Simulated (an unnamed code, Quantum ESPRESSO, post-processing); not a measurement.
## Ballistic transmission: C2 in line between two Pt chains

The cell holds 16 atoms: 14 Pt and 2 C. Its edges and angles: a = 7.500 Å, b = 7.500 Å, c = 36.071 Å, α = 90.0°, β = 90.0°, γ = 90.0°. Regions: left lead, 7 atoms (7 Pt); channel, 2 atoms (2 C); right lead, 7 atoms (7 Pt). Vacuum lies along a and b. The structure is stacked along c, and the current runs across the ab planes.

| Quantity | Value |
| --- | --- |
| method | plane-wave DFT, PBE, GBRV ultrasoft pseudopotentials (and 3 further levels or steps) |
| program | Quantum ESPRESSO 7.5, the unnamed code and post-processing |
| settings of one run | cutoff 34 Ry, smearing, Marzari-Vanderbilt smearing, smearing width 0.01 Ry, SCF threshold 1.00e-7 Ry, gbrv-pbe-1.5 potentials, 1×1×3 k-mesh, mpi ranks 4, pools 1, omp threads 1 |
| notes | The program’s warnings: large negative density. The geometry is as built, not relaxed, and the leads are short. The chain ran without spin polarisation; chains of d metals can be magnetic. Spin-orbit coupling is left out; depending on the atoms that carry the levels of interest, it can split and shift them by tenths of an eV to an eV or more. |
| conductance from T at the Fermi level, a cell (G₀ = 2e²/h) | 2.33 G₀ |
| lead channels per spin | 4.00 |
| the same conductance by the unnamed code | 2.27 G₀ |

The junction conducts 2.33 G₀ a cell at the Fermi level (PBE, GBRV ultrasoft). At the Fermi level the junction passes 58 % of what the leads offer.

Measured cost of this study's runs, whether or not they are used above (PBE, Pt7C, 16 atoms), on shared hosts:

| program | run | k-mesh | cutoff | hardware | wall time |
| --- | --- | --- | --- | --- | --- |
| unnamed code | SCF and transmission | 1×1×4 | 420 eV | 4 threads of Arm Neoverse V2 | 78 s |

Each time is that of one step. Some steps read the files of earlier runs, which need not all be listed here.

[Hosts, paths, dates, database ids (printed as entryN), source tags and the programs' standing remarks are cut or masked in the printed files.]

[Maps of the electrostatic potential energy from the unnamed code leave out the sawtooth potential of an applied field or a dipole correction, so their vacuum need not be flat; planar profiles and work functions include it.]
